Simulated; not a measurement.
**Stack of 1T-TiSeTe under TaGe2P4, shifted by two thirds of the diagonal in a perpendicular field**

Wanted: the out-of-plane response of the stack of 1T-TiSeTe under TaGe2P4, shifted by two thirds of the diagonal. A positive field points along +c.

Main program and level: unnamed code; plane-wave DFT, PBEsol-D3(BJ), built-in PAW.

This is a report of a sequence of runs, with most program output left out.

### 1. Set-up

The cell holds 10 atoms: 1 Te, 1 Ti, 1 Se, 4 P, 2 Ge and 1 Ta. Its edges and angles: a = 3.612 Å, b = 3.612 Å, c = 62.379 Å, α = 90.0°, β = 90.0°, γ = 120.0°. Regions: layer 1: 1T-TiSeTe, 3 atoms (1 Te, 1 Ti and 1 Se); layer 2: TaGe2P4, 7 atoms (4 P, 2 Ge and 1 Ta). Vacuum lies along c.

### 2. Relaxation

The starting cell is a guess, so the in-plane lattice and the atoms are relaxed first, with the slab cut off from its images along the normal.

input.yaml

```yaml
crystal:
  lattice:
    - [3.6125, 0.0, 0.0]
    - [-1.80625, 3.1285167712, 0.0]
    - [0.0, 0.0, 62.3793623973]
  atoms:
    - { symbol: Te, position: [0.6666666667, 0.3333333333, 0.3743225179] }
    - { symbol: Ti, position: [0.0, 0.0, 0.4048946862] }
    - { symbol: Se, position: [0.3333333333, 0.6666666667, 0.4309760254] }
    - { symbol: P, position: [0.6666666667, 0.3333333333, 0.4814734957] }
    - { symbol: Ge, position: [0.0, 0.0, 0.4935539219] }
    - { symbol: P, position: [0.0, 0.0, 0.5288219964] }
    - { symbol: Ta, position: [0.6666666667, 0.3333333333, 0.5535754888], spin: 1.0 }
    - { symbol: P, position: [0.0, 0.0, 0.5783289813] }
    - { symbol: Ge, position: [0.0, 0.0, 0.6135970558] }
    - { symbol: P, position: [0.6666666667, 0.3333333333, 0.6256774821] }
  periodic: [true, true, false]
magnetization:
  spin_polarized: true
kpoints:
  mp_grid: { grid: [12, 12, 1] }
hamiltonian:
  xc: pbesol
  dispersion: d3bj
scf:
  occupations: { method: fermi_dirac, width: 0.05 }
  convergence: { dr2_threshold: 1.0e-09 }
relax:
  f_tol: 0.004
  max_steps: 90
  cell: {}
output:
  write_potential: true
  write_density: true
  volumetric_format: npy
```

Command:

```console
$ dft run input.yaml --threads 4 --pin off --max-ram 12288MiB --backend cpu --events-out ev --progress --plain --runs-dir out
```

Wall time 5.5 min (4 threads of Intel Xeon Platinum 8488C (Sapphire Rapids), shared host); peak memory 2.3 GiB.

Step by step:

```
step  energy less that of the first step (eV)  largest force component (eV/Å)  volume (Å³)
   1                                   0.0000                          3.3437       705.00
   2                                  -1.5633                          0.6728       682.32
   3                                  -1.7363                          0.2054       669.37
   4                                  -1.7743                          0.0755       668.48
   5                                  -1.7764                          0.0300       669.47
   6                                  -1.7767                          0.0126       669.78
   7                                  -1.7767                          0.0031       669.64
  8*                                  -1.7750                          0.0032       669.64
```

Relaxation steps marked * repeat the geometry before them on a plane-wave basis chosen anew for their cell, so energy and pressure can jump there.

Forces are held to the 6 operations that the run works with; a distortion that breaks them can't arise in this run.

```
cell as run  before  after  change
      a (Å)   3.612  3.521  -2.5 %
      b (Å)   3.612  3.521  -2.5 %
```

The atoms that moved most (Å, along periodic axes as changes of fractional coordinates times the final cell, across vacuum about the mean position):

```
atom     dx     dy      dz  length
  P4  0.000  0.000  -0.460   0.460
 Te1  0.000  0.000   0.419   0.419
 Ti2  0.000  0.000   0.372   0.372
  P8  0.000  0.000  -0.256   0.256
 Se3  0.000  0.000   0.200   0.200
 P10  0.000  0.000   0.181   0.181
 Ge9  0.000  0.000  -0.148   0.148
 Ta7  0.000  0.000  -0.144   0.144
```

This step gave:

| Quantity | Value |
| --- | --- |
| energy at zero smearing | -36080.8156 eV |

The lattice constant a goes from 3.612 to 3.521 Å.

### 3. Atoms held, field 0, start network

A sawtooth potential applies the field, turning back in the middle of the vacuum. With the dipole correction the typed value is the field outside the slab. The induced dipole is small, so the SCF threshold is tight.

The cell differs from the one that the last finished run ended in (c 62.379 → 33.441 Å).

input.yaml

```yaml
crystal:
  lattice:
    - [3.5207346125, 0.0, 0.0]
    - [-1.7603673062, 3.0490456144, 0.0]
    - [0.0, 0.0, 33.4405981725]
  atoms:
    - { symbol: Te, position: [0.6666666667, 0.3333333333, 0.2691339417] }
    - { symbol: Ti, position: [0.0, 0.0, 0.3247497831] }
    - { symbol: Se, position: [0.3333333333, 0.6666666667, 0.3682450461] }
    - { symbol: P, position: [0.6666666667, 0.3333333333, 0.4427062137] }
    - { symbol: Ge, position: [0.0, 0.0, 0.4750298975] }
    - { symbol: P, position: [0.0, 0.0, 0.5438963862] }
    - { symbol: Ta, position: [0.6666666667, 0.3333333333, 0.5866516933] }
    - { symbol: P, position: [0.0, 0.0, 0.6295027712] }
    - { symbol: Ge, position: [0.0, 0.0, 0.6984990818] }
    - { symbol: P, position: [0.6666666667, 0.3333333333, 0.7308660583] }
kpoints:
  mp_grid: { grid: [18, 18, 1] }
  band_path:
    path: [[0, 0, 0], [0.5, 0, 0], [0.33333333, 0.33333333, 0], [0, 0, 0]]
    npoints: 16
hamiltonian:
  xc: pbesol
  dispersion: d3bj
scf:
  occupations: { method: fermi_dirac, width: 0.05 }
  convergence: { dr2_threshold: 1.0e-10 }
efield:
  axis: 3
  dipole_correction: true
  ramp_position: 0.97
  ramp_width: 0.06
  amplitude: 0
output:
  dos: { projected: true, e_range: [-6, 5] }
  bader: true
  write_potential: true
  write_density: true
  volumetric_format: npy
  elf: true
```

Wall time 54 s (4 threads); peak memory 1.6 GiB; 3.6 min of CPU time.

This step gave:

```yaml
energy_at_zero_smearing: -36080.8178 eV
work_function_upper_face: 5.456 eV
work_function_lower_face: 4.805 eV
dipole_along_the_normal: -0.03864 e·Å
step_between_the_vacuum_levels: 0.6513 eV
```

Running mean over a fixed 2.5 Å (it still follows the layers) of the planar mean; the ramp of the sawtooth is left out. The electron's electrostatic potential energy less the Fermi level by z:

| z (Å) | electron's electrostatic potential energy less the Fermi level (eV) |
| --- | --- |
| 4 | 4.80 |
| 5 | 4.80 |
| 6 | 4.74 |
| 7 | 3.64 |
| 8 | 1.19 |
| 9 | -1.95 |
| 10 | -4.59 |
| 11 | -6.15 |
| 12 | -4.86 |
| 13 | -1.31 |
| 14 | -3.29 |
| 15 | -7.06 |
| 16 | -5.98 |
| 17 | -3.58 |
| 18 | -4.69 |
| 19 | -9.54 |
| 20 | -9.61 |
| 21 | -5.92 |
| 22 | -3.50 |
| 23 | -4.72 |
| 24 | -7.44 |
| 25 | -2.98 |
| 26 | 3.21 |
| 27 | 5.32 |
| 28 | 5.45 |
| 29 | 5.46 |
| 30 | 5.46 |

The density of states has structure finer than the step of the table below, so its rows give means over 0.25 eV, whole bins alone (the curve runs from -6 to 1.99 eV). Peaks (eV: height): -4.510: 11.1, -2.280: 11.2, -2.090: 13.8, -1.700: 12.5, -1.120: 11.2, 1.470: 12.8, 1.720: 17.8.

The density of states by energy, zero at the Fermi level; means over each step:

```csv
energy (eV),density of states (states/eV a cell)
-5.75,1.09
-5.50,2.02
-5.25,3.18
-5.00,4.72
-4.75,4.95
-4.50,7.92
-4.25,5.44
-4.00,4.90
-3.75,4.76
-3.50,6.41
-3.25,5.92
-3.00,5.78
-2.75,5.96
-2.50,7.86
-2.25,10.1
-2.00,9.42
-1.75,8.02
-1.50,8.55
-1.25,7.18
-1.00,7.69
-0.75,4.45
-0.50,3.02
-0.25,3.10
0.00,3.86
0.25,3.33
0.50,3.61
0.75,2.28
1.00,0.841
1.25,3.43
1.50,7.13
1.75,9.76
```

Projected DOS per atom over height of the atomic layer and energy from the Fermi level. Layers: Te Ti Se P Ge P Ta P Ge P from below.

Ten even steps from '0' (0.00 states/eV) to '9' (4.18 states/eV), each cell a mean:
```
1800001011
1900000000
0200000000
0300000000
0300001000
0200003000
0100002000
1101011101
1102022202
2112022202
2111022203
4332111112
2231011111
1121111101
1121111111
1021111101
1010011100
2121011211
1021011100
0011110000
0010000000
0000000000
```
Columns: height of the atomic layer (Å) from 9 to 24.4 (not evenly spaced); rows upwards: energy from the Fermi level (eV) from -5.96 to 1.96.

The electronic bands at the labelled points (eV, zero at the Fermi level):

| point | band 49 | band 50 | band 51 | band 52 | band 53 | band 54 | band 55 | band 56 |
| --- | --- | --- | --- | --- | --- | --- | --- | --- |
| Γ | -0.28 | -0.28 | 0.38 | 0.52 | 0.52 | 1.23 | 1.23 | 1.36 |
| halfway | -1.29 | -1.20 | -0.90 | -0.37 | -0.08 | 0.25 | 1.42 | 1.65 |
| M | -1.74 | -1.52 | -0.74 | -0.62 | -0.42 | -0.19 | 1.51 | 1.66 |
| halfway | -2.06 | -1.97 | -1.54 | -1.09 | 0.14 | 0.67 | 1.50 | 1.66 |
| K | -2.49 | -2.16 | -1.60 | -0.83 | 0.87 | 1.21 | 1.28 | 1.42 |
| halfway | -1.38 | -1.21 | -1.11 | -0.90 | -0.09 | 0.57 | 1.25 | 1.82 |
| Γ | -0.28 | -0.28 | 0.38 | 0.52 | 0.52 | 1.23 | 1.23 | 1.36 |

Electrostatic potential energy in the ca plane at fractional y = 1.000, with atoms of Ti and Ge and P within 0.2 Å of it. With pseudopotentials it is smooth inside the atoms' cores, unlike the true potential.

Ten even steps from '0' (-51 eV) to '9' (8 eV), each cell a mean:
```
99999998422358999999974223684000689830016852
99999998744579999999986446887535889874368875
99998889888889999999988888999888888888899998
99987788999998889999888999999999877889999999
99987678999998889999888999999999876789999999
99988789998998899999888899999999887889999999
99999998866789999999987667998777888887789987
99999998533368999999975334786102789851037863
99999997422258999999973113673000589720016742
```
Columns run along c (16.0 Å, from fractional 0.22 to 0.70 of the cell; values clipped at the 3rd and 97th percentile), rows up along a (3.5 Å). Atoms in or near the plane, at fractional coordinates: Ti at (0.32, 0.00), Ge at (0.48, 0.00), P at (0.54, 0.00), P at (0.63, 0.00).

ELF in the ca plane at fractional y = 1.000, with atoms of Ti and Ge and P within 0.2 Å of it. It is the smooth field of the valence electrons, not physical close to the nuclei.

Values, 5 rows by 16 columns, each cell a mean:
```
0.06 0.24 0.26 0.45 0.32 0.19 0.05 0.28 0.21 0.44 0.60 0.55 0.39 0.53 0.64 0.39
0.38 0.56 0.54 0.20 0.43 0.58 0.21 0.57 0.53 0.30 0.51 0.57 0.21 0.61 0.47 0.30
0.56 0.59 0.56 0.33 0.62 0.68 0.30 0.65 0.50 0.13 0.20 0.24 0.17 0.26 0.17 0.15
0.27 0.50 0.49 0.24 0.35 0.49 0.15 0.50 0.48 0.37 0.62 0.69 0.27 0.72 0.60 0.37
0.04 0.17 0.20 0.41 0.33 0.12 0.03 0.23 0.14 0.43 0.53 0.40 0.40 0.36 0.60 0.36
```
Columns run along c (16.0 Å, from fractional 0.22 to 0.70 of the cell), rows up along a (3.5 Å). Atoms in or near the plane, at fractional coordinates: Ti at (0.32, 0.00), Ge at (0.48, 0.00), P at (0.54, 0.00), P at (0.63, 0.00).

Valence density in the ca plane at fractional y = 1.000, with atoms of Ti and Ge and P within 0.2 Å of it. It is the smooth field of the valence electrons, not physical close to the nuclei.

Ten steps, logarithmic in the rise over the least value, from '0' (0 e/Å³) to '9' (34 e/Å³), each cell a mean:
```
00000001466620000000014884222112211121122236
00000011234311000000012332111222111122221112
00001111111111110000111111000111111111110001
00011111000111110001111100000001111111000000
00011111000111111001111100000000111110000000
00011111100111110000111110000011111111100000
00001111122111100000111221111122111112211111
00000001356420000000013553112222211122222124
00000001467630000000015995222101211121022238
```
Columns run along c (16.0 Å, from fractional 0.22 to 0.70 of the cell), rows up along a (3.5 Å). Atoms in or near the plane, at fractional coordinates: Ti at (0.32, 0.00), Ge at (0.48, 0.00), P at (0.54, 0.00), P at (0.63, 0.00).

The work function of the upper face is 5.46 eV.

### 4. Atoms held, field 0.03 V/Å

input.yaml: that of step 3 with these lines changed.

```diff
@@ -32,6 +32,4 @@
   ramp_width: 0.06
-  amplitude: 0
+  amplitude: 0.03
 output:
-  dos: { projected: true, e_range: [-6, 5] }
-  bader: true
   write_potential: true
@@ -39,2 +37 @@
   volumetric_format: npy
-  elf: true
```

The job ended after 35 s (4 threads; peak memory 1.5 GiB; 2.2 min of CPU time).

The dipole is -0.00704 e·Å, 0.0316 e·Å from its value without field.

### 5. Atoms held, field -0.03 V/Å

input.yaml: that of step 4 with these lines changed.

```diff
@@ -32,3 +32,3 @@
   ramp_width: 0.06
-  amplitude: 0.03
+  amplitude: -0.03
 output:
```

Elapsed: 33 s, on 4 threads; peak memory 1.5 GiB; 2.1 min of CPU time.

The dipole is -0.0702 e·Å, -0.0316 e·Å from its value without field.

### 6. Atoms held, field 0.15 V/Å

input.yaml: that of step 5 with these lines changed.

```diff
@@ -30,5 +30,5 @@
   dipole_correction: true
-  ramp_position: 0.97
-  ramp_width: 0.06
-  amplitude: -0.03
+  ramp_position: 0.9632
+  ramp_width: 0.0643
+  amplitude: 0.15
 output:
```

Elapsed: 31 s, on 4 threads; peak memory 1.5 GiB; 2 min of CPU time.

The dipole is 0.119 e·Å, 0.158 e·Å from its value without field.

### 7. Atoms held, field 0.25 V/Å

input.yaml: that of step 6 with these lines changed.

```diff
@@ -32,3 +32,3 @@
   ramp_width: 0.0643
-  amplitude: 0.15
+  amplitude: 0.25
 output:
```

Elapsed: 32 s, on 4 threads; peak memory 1.5 GiB; 2.1 min of CPU time.

The dipole is 0.225 e·Å, 0.263 e·Å from its value without field.

### 8. Atoms held, field -0.25 V/Å

input.yaml: that of step 7 with these lines changed.

```diff
@@ -32,4 +32,6 @@
   ramp_width: 0.0643
-  amplitude: 0.25
+  amplitude: -0.25
 output:
+  dos: { projected: true, e_range: [-6, 5] }
+  bader: true
   write_potential: true
@@ -37 +39,2 @@
   volumetric_format: npy
+  elf: true
```

Run time: 57 s. Hardware: 4 threads; peak memory 1.6 GiB.

The dipole is -0.302 e·Å, -0.263 e·Å from its value without field.

### 9. Response, atoms held

This step: plane-wave DFT, PBEsol-D3(BJ), built-in PAW; response to a field along the normal, atoms held.

The dipoles give the slope, and the difference of two potentials shows where the field is screened.

This step gave:

```yaml
equivalent_conductor_thickness_p_eps_0ae: 17.76 Å
distance_between_the_outer_atoms: 15.44 Å
```

Table of dipole of the cell by applied field:

| applied field (V/Å) | dipole of the cell (e·Å) |
| --- | --- |
| -0.250 | -0.302 |
| -0.030 | -0.0702 |
| 0.000 | -0.0386 |
| 0.030 | -0.00704 |
| 0.150 | 0.119 |
| 0.250 | 0.225 |

Local field over the applied field, running mean. From the potentials at -0.03 and 0.03 V/Å; running mean over 2.5 Å. Table of local field over applied field by z:

```
z (Å)  local field over applied field
    5                           0.992
    6                           0.940
    7                           0.722
    8                           0.380
    9                          0.0961
   10                          0.0184
   11                          0.0122
   12                          0.0140
   13                          0.0108
   14                          0.0114
   15                         0.00386
   16                          9.0e-4
   17                        -0.00129
   18                        -0.00520
   19                         0.00708
   20                          0.0103
   21                          0.0337
   22                          0.0658
   23                          0.0508
   24                          0.0629
   25                           0.281
   26                           0.638
   27                           0.912
   28                           0.988
   29                           0.999
```

Electrons, planar mean, per unit field. The induced electron density by z:

```
z (Å)  induced electron density (e/Å³ per V/Å)
  4.5                                   1.2e-5
  5.0                                   3.7e-5
  5.5                                   1.1e-4
  6.0                                   2.9e-4
  6.5                                   7.6e-4
  7.0                                  0.00178
  7.5                                  0.00312
  8.0                                  0.00297
  8.5                                   9.4e-4
  9.0                                   7.3e-4
  9.5                                   6.0e-4
 10.0                                  -2.5e-4
 10.5                                  -5.9e-4
 11.0                                   2.1e-4
 11.5                                   1.9e-4
 12.0                                   1.5e-4
 12.5                                  -4.1e-5
 13.0                                  -2.2e-4
 13.5                                  -3.7e-6
 14.0                                   1.8e-4
 14.5                                   2.6e-6
 15.0                                   3.7e-5
 15.5                                   8.1e-5
 16.0                                  -1.2e-4
 16.5                                   6.4e-6
 17.0                                   1.5e-4
 17.5                                  -3.4e-5
 18.0                                  -9.5e-5
 18.5                                   1.6e-4
 19.0                                  -5.5e-5
 19.5                                  -6.9e-4
 20.0                                   5.8e-4
 20.5                                   1.7e-4
 21.0                                  -7.3e-4
 21.5                                  -5.0e-5
 22.0                                  -2.9e-4
 22.5                                  -4.0e-4
 23.0                                   9.7e-4
 23.5                                   6.3e-4
 24.0                                  -6.8e-4
 24.5                                  -4.9e-4
 25.0                                 -0.00216
 25.5                                 -0.00363
 26.0                                 -0.00253
 26.5                                 -0.00116
 27.0                                  -4.4e-4
 27.5                                  -1.5e-4
 28.0                                  -5.1e-5
 28.5                                  -1.6e-5
 29.0                                  -4.9e-6
```

By hand: between -0.03 and 0.03 V/Å the dipole changes by 0.06321 e·Å, a slope of 1.053 e·Å²/V. A perfect conductor of thickness t has p = ε₀AEt, so t = 180.95 × 1.053 / 10.735 = 17.76 Å (e/ε₀ = 180.95 V·Å, A in Å²).

The induced dipole is that of a conductor 17.76 Å thick.

### 10. Field on, atoms free, field 0.1 V/Å

This step: plane-wave DFT, PBEsol-D3(BJ), built-in PAW.

Now the atoms may follow the field. A weak field makes forces of meV/Å to tens of meV/Å, so the force tolerance is set well below the usual one.

input.yaml: that of step 8 with these lines changed.

```diff
@@ -17,6 +17,3 @@
 kpoints:
-  mp_grid: { grid: [18, 18, 1] }
-  band_path:
-    path: [[0, 0, 0], [0.5, 0, 0], [0.33333333, 0.33333333, 0], [0, 0, 0]]
-    npoints: 16
+  mp_grid: { grid: [12, 12, 1] }
 hamiltonian:
@@ -32,6 +29,7 @@
   ramp_width: 0.0643
-  amplitude: -0.25
+  amplitude: 0.1
+relax:
+  f_tol: 0.001
+  max_steps: 60
 output:
-  dos: { projected: true, e_range: [-6, 5] }
-  bader: true
   write_potential: true
@@ -39,2 +37 @@
   volumetric_format: npy
-  elf: true
```

It took 34 s on 4 threads; peak memory 1.1 GiB.

No atom moved by 0.005 Å in the relaxation.

This step gave:

```
energy at zero smearing : -36080.8204 eV
dipole along the normal : 0.06863 e·Å
```

The relaxation took 5 steps and lowered the energy by 1.1e-5 eV; the largest force on the free atoms ends at 1.9e-4 eV/Å.

The dipole is 0.0686 e·Å, 0.107 e·Å from its value without field.

### 11. Field on, atoms free, field -0.1 V/Å

The opposite sign, again from the field-free geometry; the difference of the two cancels what relaxes without a field.

input.yaml: that of step 10 with these lines changed.

```diff
@@ -29,3 +29,3 @@
   ramp_width: 0.0643
-  amplitude: 0.1
+  amplitude: -0.1
 relax:
```

Elapsed: 28 s, on 4 threads; peak memory 1.1 GiB.

No atom moved by 0.005 Å in the relaxation.

This step gave:

- energy at zero smearing: -36080.8276 eV
- dipole along the normal: -0.1425 e·Å

The relaxation took 4 steps and lowered the energy by 8.9e-6 eV; the largest force on the free atoms ends at 1.6e-4 eV/Å.

The dipole is -0.143 e·Å, -0.104 e·Å from its value without field.

[end of part 1 of 2]

[Logs are printed without paths, hosts, clocks, repeated set-up lines and the standing remarks that a program may print on its own settings, such as how far it seeks lower states.]

[Hosts, paths, dates, database ids (printed as entryN), source tags and the programs' standing remarks are cut or masked in the printed files.]

[Maps of the electrostatic potential energy from the program leave out the sawtooth potential of an applied field or a dipole correction, so their vacuum need not be flat; planar profiles and work functions include it.]

[The density of states shown here was stored with 400 of the rows of the run's finer table, so its peaks can read low, often by over a quarter, or be missed, and its means over a window can be off by a tenth or more.]
